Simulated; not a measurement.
**NH3 on Pd(100), bridge start, 2x2 cell: work function, bands and core levels**

What would XPS and UPS show for NH3 on Pd(100), bridge start, 2x2 cell? Spin–orbit coupling is left out of the bands throughout.

Calculated with an electronic-structure code; DFT, PBE, plane-wave PAW, scalar-relativistic; PAW set soft_1.

This is a report of a sequence of runs, with most program output left out.

## 1. Set-up

The cell holds 5 atoms: 5 Pd. Cell: a = 2.786 Å, b = 2.786 Å, c = 22.880 Å, α = 90.0°, β = 90.0°, γ = 90.0°. It derives from Pd. Vacuum lies along c.

## 2. The clean face

The clean face is the reference for what the added atoms change.

input.yaml

```yaml
crystal:
  lattice:
    - [2.7860007179, 0.0, 0.0]
    - [0.0, 2.7860007179, 0.0]
    - [0.0, 0.0, 22.88]
  atoms:
    - { symbol: Pd, position: [0.0, 0.0, 0.672202797] }
    - { symbol: Pd, position: [0.5, 0.5, 0.586101399] }
    - { symbol: Pd, position: [0.0, 0.0, 0.5] }
    - { symbol: Pd, position: [0.5, 0.5, 0.413898601] }
    - { symbol: Pd, position: [0.0, 0.0, 0.327797203] }
kpoints:
  mp_grid: { grid: [14, 14, 1] }
scf:
  occupations: { method: fermi_dirac, width: 0.05 }
  n_extra_bands: 12
hamiltonian:
  xc: pbe
  pseudopotentials: { kind: paw, paw: { folder: soft_1 } }
output:
  forces: true
  write_potential: true
  volumetric_format: []
  dos:
    projected: true
    de: 0.05
    e_range: [-30, 12]
    method: { smearing: { sigma: 0.1, scheme: gaussian } }
efield:
  axis: 3
  dipole_correction: true
relax:
  f_tol: 0.03
  max_steps: 50
  constraints: [{ sites: [2, 3, 4] }]
```

Launch:

```console
$ dft run input.yaml --threads 8 --pin off --max-ram 40960MiB --backend cuda --events-out ev --progress --plain --runs-dir out
```

It took 3.5 s on 1 × NVIDIA GB200 with 8 threads of Arm Neoverse V2, shared host; peak memory 1.3 GiB.

Relaxation path:

```csv
step,energy less that of the first step (eV),largest force component (eV/Å)
1,0.0000,0.1241
2,-0.0013,0.0630
3,-0.0017,0.0015
```

Forces are held to the 8 operations that the run works with; a distortion that breaks them can't arise in this run.

The atoms that moved most (Å):

```csv
atom,dx,dy,dz,length
Pd1,0.000,0.000,-0.031,0.031
```

This step gave:

- free energy: -34863.0800 eV
- energy at zero smearing: -34863.0308 eV
- smearing term TS: 0.09837 eV
- Fermi energy: 5.167 eV
- symmetry operations: 8
- zero of energy: Fermi level
- share of occupied states in no projected shell: 0.0619 of the occupied states in the window
- DOS at the Fermi level: 12.29 states/eV/cell
- work function, upper face: 5.081 eV
- work function, lower face: 5.084 eV

The planar mean, electrostatic potential oscillates, so the rows of the table below give means over windows of 2 Å about each position, cut where the curve ends. Its maxima inside the range that stand out by 2 % of the span (Å: eV): 8.4: -0.795, 10.4: -0.961, 12.4: -1.02, 14.4: -1.21. Its minima: 7.4: -15.1, 9.4: -15.3, 11.4: -15.4, 13.4: -15.3, 15.3: -15.2.

From the Fermi level. Planar mean, electrostatic potential against z; means over each step:

z (Å), planar mean, electrostatic potential (eV) and a bar from the least value:
```
     1.00        5.1 ##############################
     3.00        5.1 ##############################
     5.00        4.9 ##############################
     7.00       -6.0 #####
     9.00       -8.3 
    11.00       -8.4 
    13.00       -8.4 
    15.00       -8.3 
    17.00        3.4 ##########################
    19.00        5.1 ##############################
    21.00        5.1 ##############################
```

The spectra weight each projected shell by its atomic cross section (Dirac–Hartree–Slater) and angular factor, for unpolarised light with the analyser at 90° from the beam. Broadening, on top of any smearing of the DOS itself: a Gaussian of 0.3 eV and a Lorentzian of 0.05 eV plus 0.03 times the binding energy (full widths), Fermi edge at 300 K. Each atom is damped by exp[−depth/(λ cos θ)], θ = 30° from the normal, λ from the universal curve. Curves are cut 10 eV under the photon energy, above any shell that the free atom's threshold puts out of reach, or at the lower edge of the window: 8.2 eV at 21.2 eV, 8.2 eV at 60 eV, 8.2 eV at 1486.7 eV and 8.2 eV at 5950 eV. Dipole terms alone, which is rough above 3 keV; no background, satellites or final-state effects.

How the area divides among the shells (%):

```csv
shell,21.2 eV,60 eV,1486.7 eV,5950 eV
Pd 4d,99.8,100.0,99.7,98.9
```

At the Fermi level the DOS is 12.29 states/eV a cell, and on the broadened curves Pd 4d holds 93 % of the total there.

## 3. Relaxing the atoms

System of this step: H3Pd20N. The cell holds 24 atoms: 3 H, 1 N and 20 Pd. Cell: a = 5.572 Å, b = 5.572 Å, c = 24.910 Å, α = 90.0°, β = 90.0°, γ = 90.0°. It derives from Pd. How the cell was made: adsorbate; added: NH3; site: bridge; coverage 0.25 monolayer; cell: 2x2; on one face. Regions: ad, 4 atoms (3 H and 1 N); L1, 4 atoms (4 Pd); L2, 4 atoms (4 Pd); L3, 4 atoms (4 Pd); rest, 8 atoms (8 Pd). Vacuum lies along c.

The cut or typed positions aren't at rest, and spectra shift with geometry, so the relaxation comes first. 12 atoms are held to stand for the bulk. A dipole correction cancels the field between unlike faces.

input.yaml

```yaml
crystal:
  lattice:
    - [5.5720014357, 0.0, 0.0]
    - [0.0, 5.5720014357, 0.0]
    - [0.0, 0.0, 24.91]
  atoms:
    - { symbol: H, position: [0.421653045, 0.0, 0.698916098] }
    - { symbol: H, position: [0.166267543, 0.145369668, 0.698916098] }
    - { symbol: H, position: [0.166397859, 0.854630332, 0.698916098] }
    - { symbol: "N", position: [0.250768901, 0.0, 0.68366118] }
    - { symbol: Pd, position: [0.0, 0.0, 0.617422722] }
    - { symbol: Pd, position: [0.5, 0.0, 0.617422722] }
    - { symbol: Pd, position: [0.0, 0.5, 0.617422722] }
    - { symbol: Pd, position: [0.5, 0.5, 0.617422722] }
    - { symbol: Pd, position: [0.25, 0.25, 0.538338017] }
    - { symbol: Pd, position: [0.75, 0.25, 0.538338017] }
    - { symbol: Pd, position: [0.25, 0.75, 0.538338017] }
    - { symbol: Pd, position: [0.75, 0.75, 0.538338017] }
    - { symbol: Pd, position: [0.0, 0.0, 0.459253312] }
    - { symbol: Pd, position: [0.5, 0.0, 0.459253312] }
    - { symbol: Pd, position: [0.0, 0.5, 0.459253312] }
    - { symbol: Pd, position: [0.5, 0.5, 0.459253312] }
    - { symbol: Pd, position: [0.25, 0.25, 0.380168607] }
    - { symbol: Pd, position: [0.75, 0.25, 0.380168607] }
    - { symbol: Pd, position: [0.25, 0.75, 0.380168607] }
    - { symbol: Pd, position: [0.75, 0.75, 0.380168607] }
    - { symbol: Pd, position: [0.0, 0.0, 0.301083902] }
    - { symbol: Pd, position: [0.5, 0.0, 0.301083902] }
    - { symbol: Pd, position: [0.0, 0.5, 0.301083902] }
    - { symbol: Pd, position: [0.5, 0.5, 0.301083902] }
kpoints:
  mp_grid: { grid: [6, 6, 1] }
scf:
  occupations: { method: fermi_dirac, width: 0.05 }
  n_extra_bands: 18
hamiltonian:
  xc: pbe
  pseudopotentials: { kind: paw, paw: { folder: soft_1 } }
output:
  forces: true
  write_potential: true
  volumetric_format: []
efield:
  axis: 3
  dipole_correction: true
relax:
  f_tol: 0.03
  max_steps: 45
  constraints: [{ sites: [12, 13, 14, 15, 16, 17, 18, 19, 20, 21, 22, 23] }]
```

Wall time 23 s (1 × NVIDIA GB200 with 8 threads); peak memory 1.6 GiB.

Relaxation path:

```csv
step,energy less that of the first step (eV),largest force component (eV/Å)
1,0.0000,1.2871
2,-0.2348,1.0540
3,-0.3712,0.1781
4,-0.4107,0.3014
5,-0.4700,0.5328
6,-0.5573,0.5887
7,-0.6662,0.5109
8,-0.6990,0.0653
9,-0.7120,0.0328
10,-0.7112,0.1591
11,-0.7148,0.0144
12,-0.7173,0.0246
13,-0.7192,0.0862
14,-0.7196,0.0394
15,-0.7197,0.0107
16,-0.7198,0.0274
```

Relaxation step 10 was tried and not accepted.

The atoms that moved most (Å):

```csv
atom,dx,dy,dz,length
N4,1.317,0.000,0.585,1.441
H1,1.317,0.000,0.575,1.437
H2,1.291,0.027,0.513,1.389
H3,1.290,-0.027,0.513,1.389
Pd6,0.008,0.000,0.076,0.077
Pd5,0.001,0.000,-0.055,0.055
Pd8,0.000,0.000,-0.055,0.055
Pd12,-0.005,0.005,-0.005,0.009
```

This step gave:

```
free energy               : -139885.6182 eV
energy at zero smearing   : -139885.4295 eV
smearing term TS          : 0.3774 eV
Fermi energy              : 5.263 eV
symmetry operations       : 1
work function, upper face : 2.651 eV
work function, lower face : 5.105 eV
```

The relaxation ends 30 meV an atom lower, with a largest force component of 0.027 eV/Å on the free atoms. Between step 2 and this run (24 atoms) the value for the work function, upper face moves from 5.08 eV to 2.65 eV (-48 %).

## 4. Bands by layer

The main run: bands along the zone's path, each state's share in the top and middle regions, the DOS and the planar potential. The cell holds 4 small cells, so the bands are unfolded.

input.yaml

```yaml
crystal:
  lattice:
    - [5.5720014357, 0.0, 0.0]
    - [0.0, 5.5720014357, 0.0]
    - [0.0, 0.0, 24.91]
  atoms:
    - { symbol: H, position: [0.6579977279, 5.2683e-05, 0.721997034] }
    - { symbol: H, position: [0.397899353, 0.1501687417, 0.7194957832] }
    - { symbol: H, position: [0.3979653429, 0.8498233483, 0.7194992258] }
    - { symbol: "N", position: [0.4871874458, 1.20074e-05, 0.7071443568] }
    - { symbol: Pd, position: [0.0002415945, -1.91e-08, 0.6151996579] }
    - { symbol: Pd, position: [0.5014669696, -1.7319e-06, 0.6204764429] }
    - { symbol: Pd, position: [0.000298148, 0.4999997555, 0.6171523023] }
    - { symbol: Pd, position: [0.5000305599, 0.4999995971, 0.6152155987] }
    - { symbol: Pd, position: [0.2509132056, 0.2492135525, 0.5381386335] }
    - { symbol: Pd, position: [0.7491420589, 0.2490483685, 0.5381400138] }
    - { symbol: Pd, position: [0.2509132834, 0.7507862976, 0.5381386258] }
    - { symbol: Pd, position: [0.7491418591, 0.7509515978, 0.5381400138] }
    - { symbol: Pd, position: [0.0, 0.0, 0.459253312] }
    - { symbol: Pd, position: [0.5, 0.0, 0.459253312] }
    - { symbol: Pd, position: [0.0, 0.5, 0.459253312] }
    - { symbol: Pd, position: [0.5, 0.5, 0.459253312] }
    - { symbol: Pd, position: [0.25, 0.25, 0.380168607] }
    - { symbol: Pd, position: [0.75, 0.25, 0.380168607] }
    - { symbol: Pd, position: [0.25, 0.75, 0.380168607] }
    - { symbol: Pd, position: [0.75, 0.75, 0.380168607] }
    - { symbol: Pd, position: [0.0, 0.0, 0.301083902] }
    - { symbol: Pd, position: [0.5, 0.0, 0.301083902] }
    - { symbol: Pd, position: [0.0, 0.5, 0.301083902] }
    - { symbol: Pd, position: [0.5, 0.5, 0.301083902] }
kpoints:
  mp_grid: { grid: [8, 8, 1] }
scf:
  occupations: { method: fermi_dirac, width: 0.05 }
  n_extra_bands: 23
hamiltonian:
  xc: pbe
  pseudopotentials: { kind: paw, paw: { folder: soft_1 } }
output:
  forces: true
  write_potential: true
  volumetric_format: []
  dos:
    projected:
      site_lists:
        adsorbate: [0, 1, 2, 3]
        layer_1: [4, 5, 6, 7]
        layer_2: [8, 9, 10, 11]
        layer_3: [12, 13, 14, 15]
        other_layers: [16, 17, 18, 19, 20, 21, 22, 23]
    de: 0.05
    e_range: [-30, 12]
    method: { smearing: { sigma: 0.15, scheme: gaussian } }
  eigenstates:
    kpoints:
      - [0.0, 0.0, 0.0]
      - [-0.07142857, -0.07142857, 0.0]
      - [-0.14285714, -0.14285714, 0.0]
      - [-0.21428571, -0.21428571, 0.0]
      - [-0.28571429, -0.28571429, 0.0]
      - [-0.35714286, -0.35714286, 0.0]
      # [... 24 more points ...]
      - [0.0, -0.2, 0.0]
      - [0.0, -0.1, 0.0]
    e_range: [-8.0, 4.0]
    unfold:
      supercell_matrix: [[2, 0, 0], [0, 2, 0], [0, 0, 1]]
      layers:
        axis: 3
        edges: [0.140506, 0.422119, 0.422219, 0.576576, 0.576676, 0.882573]
efield:
  axis: 3
  dipole_correction: true
```

Wall time 9 s (1 × NVIDIA GB200 with 8 threads); peak memory 4.7 GiB.

Numbers from this step:

```
free energy                                    : -139885.6119 eV
energy at zero smearing                        : -139885.4273 eV
smearing term TS                               : 0.3692 eV
Fermi energy                                   : 5.304 eV
share of occupied states in no projected shell : 0.0598 of the occupied states in the window
DOS at the Fermi level                         : 44.59 states/eV/cell
work function, upper face                      : 2.647 eV
work function, lower face                      : 5.095 eV
```

A(k,E), total over k along the path and E. Zero: Fermi level.

Ten even steps from '_' (0.0 eV⁻¹) to '@' (10.4 eV⁻¹), each cell a mean:
```
__________..__....__..__..______..__..__..____..______..--::::________
____..__..________..__............____..____....____::++--..__________
______..____..______..____......____..__....____==++**..______________
__________..__..__..____..______....__..________::::__________________
________..______..__..____......____..______..--..____________________
--::________..____..__....________..______..::____________________::--
**##**==::--..::::::--::--==++==--------------........::::--==++####**
####%%%%##==--::----==**##########++++==++##******##++======++**%%####
----==##%%##**--==++++++++++++++++******++--==============--++##====--
----::..--##@@@@##**################++======--------------++**::::----
__..::----..::++****================++********++++++==++**++----....__
________..--::==++**##**++------++**%%@@@@%%##********++++--::..______
----------==**++--::::::------------==--====**####%%##**==--..::::----
....::--==****##@@##==::::......::::::::::::::::::::--++++++++--::....
****++++==++++======++==--::::::--======----::::::::----======++++****
==++++**++--......::----==++++++==--::::::::::......::----==****++++==
----::..________......::::::::::::::....::::::::::::..________..::----
__________________....__..........__....______________________________
______________________..__________..__________________________________
________________________..........____________________________________
______________________________________________________________________
______________________________________________________________________
```
Columns: k along the path (Å⁻¹) from 0 to 3.85; rows upwards: E (eV) from -7.7 to 3.49.

A(k,E), top over k along the path and E. Zero: Fermi level.

Values in eV⁻¹, 12 rows by 16 columns, each cell a mean:
```
0.05 0.19 0.21 0.38 0.52 0.48 0.38 0.42 0.52 0.41 0.25 0.11 0.63 0.46 0.13 0.03
0.05 0.16 0.21 0.21 0.44 0.45 0.41 0.44 0.45 0.30 0.16 0.84 0.43 0.08 0.06 0.05
0.14 0.12 0.22 0.22 0.23 0.40 0.54 0.46 0.30 0.12 0.46 0.22 0.09 0.06 0.09 0.14
1.26 0.89 0.47 0.40 0.48 0.72 1.04 0.91 0.63 0.70 0.64 0.48 0.49 0.58 0.92 1.26
1.00 1.50 1.47 1.13 1.34 1.72 1.67 1.63 1.58 1.45 1.32 1.23 1.13 1.12 1.37 1.01
0.67 0.67 1.24 1.75 1.53 1.27 1.17 1.27 1.29 1.47 1.27 1.23 1.16 1.37 0.75 0.67
0.61 0.62 1.02 1.27 1.14 0.73 0.51 0.68 1.13 1.19 1.24 1.26 1.41 0.75 0.54 0.60
0.96 1.15 0.98 0.94 1.06 0.71 0.60 0.60 0.52 0.58 0.55 0.57 0.73 1.10 1.23 0.96
0.58 0.37 0.24 0.17 0.30 0.76 0.94 0.87 0.70 0.46 0.44 0.45 0.31 0.31 0.37 0.58
0.23 0.21 0.22 0.25 0.32 0.38 0.44 0.41 0.34 0.27 0.24 0.24 0.22 0.21 0.21 0.23
0.03 0.04 0.03 0.03 0.04 0.13 0.14 0.13 0.07 0.04 0.04 0.03 0.04 0.03 0.04 0.03
0.01 0.01 0.01 0.01 0.01 0.01 0.02 0.01 0.01 0.01 0.01 0.01 0.01 0.01 0.01 0.01
```
Columns: k along the path (Å⁻¹) from 0 to 3.85; rows upwards: E (eV) from -7.7 to 3.49.

A(k,E), middle over k along the path and E. Zero: Fermi level.

Values in eV⁻¹, 12 rows by 16 columns, each cell a mean:
```
0.07 0.24 0.20 0.18 0.15 0.17 0.16 0.18 0.11 0.10 0.42 0.10 0.91 1.06 0.26 0.02
0.03 0.25 0.23 0.22 0.22 0.15 0.14 0.13 0.16 0.21 0.18 1.63 1.00 0.07 0.04 0.03
0.11 0.15 0.31 0.31 0.24 0.25 0.22 0.22 0.24 0.13 0.67 0.33 0.08 0.07 0.08 0.11
2.67 1.69 0.83 0.81 0.89 1.07 1.50 1.31 1.10 1.37 1.26 0.92 1.12 1.51 1.96 2.66
2.09 2.83 2.76 1.60 1.63 2.32 2.49 2.32 2.01 1.62 1.70 1.73 1.40 1.33 2.31 2.10
0.64 0.83 1.35 2.33 2.47 2.23 2.12 2.22 1.86 1.78 1.58 1.48 1.59 1.96 1.08 0.64
0.71 0.76 1.43 1.52 2.05 2.19 1.92 2.16 3.03 3.52 3.51 3.41 2.46 1.30 0.68 0.71
0.93 1.25 2.20 3.65 2.28 0.92 0.66 0.73 0.92 1.10 0.93 1.04 2.01 1.73 1.28 0.93
2.80 2.74 1.96 0.96 1.38 1.87 1.77 1.87 1.72 1.58 1.65 1.61 1.65 2.36 2.76 2.80
0.37 0.18 0.09 0.10 0.58 0.45 0.67 0.53 0.65 0.44 0.21 0.20 0.10 0.09 0.18 0.38
0.04 0.03 0.03 0.03 0.06 0.55 0.62 0.59 0.19 0.04 0.03 0.03 0.03 0.03 0.03 0.04
0.02 0.02 0.01 0.01 0.02 0.03 0.05 0.04 0.02 0.02 0.02 0.02 0.01 0.01 0.02 0.02
```
Columns: k along the path (Å⁻¹) from 0 to 3.85; rows upwards: E (eV) from -7.7 to 3.49.

A(k,E), bottom over k along the path and E. Zero: Fermi level.

Values in eV⁻¹, 12 rows by 16 columns, each cell a mean:
```
0.06 0.27 0.24 0.24 0.23 0.38 0.26 0.36 0.24 0.16 0.48 0.13 1.15 0.85 0.19 0.02
0.04 0.25 0.30 0.26 0.28 0.26 0.43 0.30 0.24 0.32 0.24 1.76 0.81 0.06 0.04 0.04
0.21 0.16 0.37 0.36 0.28 0.32 0.33 0.31 0.31 0.16 0.77 0.28 0.07 0.06 0.09 0.21
2.56 1.76 0.89 0.85 0.96 1.39 2.08 1.78 1.31 1.52 1.41 0.96 0.99 1.30 1.94 2.54
2.19 3.11 3.16 2.25 2.35 2.91 2.65 2.66 2.57 2.28 2.08 2.16 2.12 2.13 2.79 2.21
1.01 1.03 1.73 2.85 2.73 2.38 2.41 2.45 2.43 2.57 2.26 2.07 1.91 2.25 1.19 1.01
0.77 0.84 1.65 1.87 2.07 1.76 1.32 1.68 2.44 2.69 2.88 2.97 2.60 1.21 0.70 0.77
1.69 2.03 2.34 2.86 2.30 1.24 0.84 0.91 1.15 1.30 0.96 0.96 1.79 2.28 2.12 1.69
1.86 1.56 0.98 0.57 0.91 1.51 1.81 1.73 1.41 1.13 1.26 1.25 1.01 1.22 1.59 1.86
0.18 0.10 0.05 0.06 0.33 0.50 0.66 0.59 0.44 0.22 0.11 0.11 0.06 0.06 0.10 0.18
0.03 0.03 0.02 0.02 0.04 0.28 0.33 0.30 0.10 0.03 0.02 0.02 0.02 0.02 0.03 0.03
0.01 0.01 0.01 0.01 0.02 0.02 0.03 0.03 0.02 0.01 0.01 0.01 0.01 0.01 0.01 0.01
```
Columns: k along the path (Å⁻¹) from 0 to 3.85; rows upwards: E (eV) from -7.7 to 3.49.

Peaks of A(k,E) at the labelled points: for each region the eleven nearest the zero at most, each over 6 % of that point's highest, less those above the energy where the solved bands run out; weight and spread sum the levels within three half widths or 0.3 eV, so near peaks share levels. Peaks of the spectral function, the first 40 of 131 rows:

```csv
point,weight on,E (eV),A (1/eV),weight near the peak,rms spread of levels (eV)
M,total,-4.58,9.164,4.834,0.19
M,total,-4.32,5.181,2.982,0.126
M,total,-3.84,10.52,3.987,0.094
M,total,-2.78,7.353,1.995,0.039
M,total,-1.48,8.047,1.971,0.016
M,total,-0.98,4.429,1.994,0.121
M,total,-0.8,5.125,2.426,0.161
M,total,-0.56,4.647,2.213,0.187
M,total,-0.24,14.13,4.119,0.059
M,total,0.28,12.29,4.151,0.109
M,total,0.52,7.029,4.969,0.147
M,top,-3.84,2.417,1.213,0.108
M,top,-2.78,2.124,0.587,0.047
M,top,-1.48,2.289,0.57,0.022
M,top,-1.12,0.894,0.286,0.077
M,top,-0.98,0.892,0.37,0.125
M,top,-0.8,0.679,0.519,0.181
M,top,-0.56,1.416,0.455,0.138
M,top,-0.24,1.926,0.565,0.067
M,top,0.18,0.832,0.147,0.077
M,top,0.52,3.902,0.971,0.01
M,top,1.1,0.236,0.036,0
M,middle,-4.84,5.367,2.555,0.128
M,middle,-4.58,5.688,2.923,0.18
M,middle,-4.32,2.361,1.719,0.118
M,middle,-3.84,3.016,0.889,0.065
M,middle,-2.78,2.53,0.684,0.035
M,middle,-1.48,2,0.475,0.016
M,middle,-0.98,2.092,0.911,0.112
M,middle,-0.82,2.196,1.019,0.15
M,middle,-0.24,6.178,1.754,0.055
M,middle,0.26,7.639,2.039,0.029
M,bottom,-4.58,2.858,1.646,0.202
M,bottom,-4.32,2.404,1.092,0.133
M,bottom,-3.84,5.088,1.884,0.09
M,bottom,-2.78,2.696,0.723,0.034
M,bottom,-1.48,3.757,0.925,0.009
M,bottom,-0.96,1.449,0.711,0.107
M,bottom,-0.8,2.256,0.982,0.152
M,bottom,-0.56,2.028,1.101,0.2
```

(Part 1 of 3 ends here.)

[Logs are printed without paths, hosts, clocks, repeated set-up lines and the standing remarks that a program may print on its own settings, such as how far it seeks lower states.]

[Hosts, paths, dates, database ids (printed as entryN), source tags and the programs' standing remarks are cut or masked in the printed files.]

[Maps of the electrostatic potential energy from the program leave out the sawtooth potential of an applied field or a dipole correction, so their vacuum need not be flat; work functions include it.]
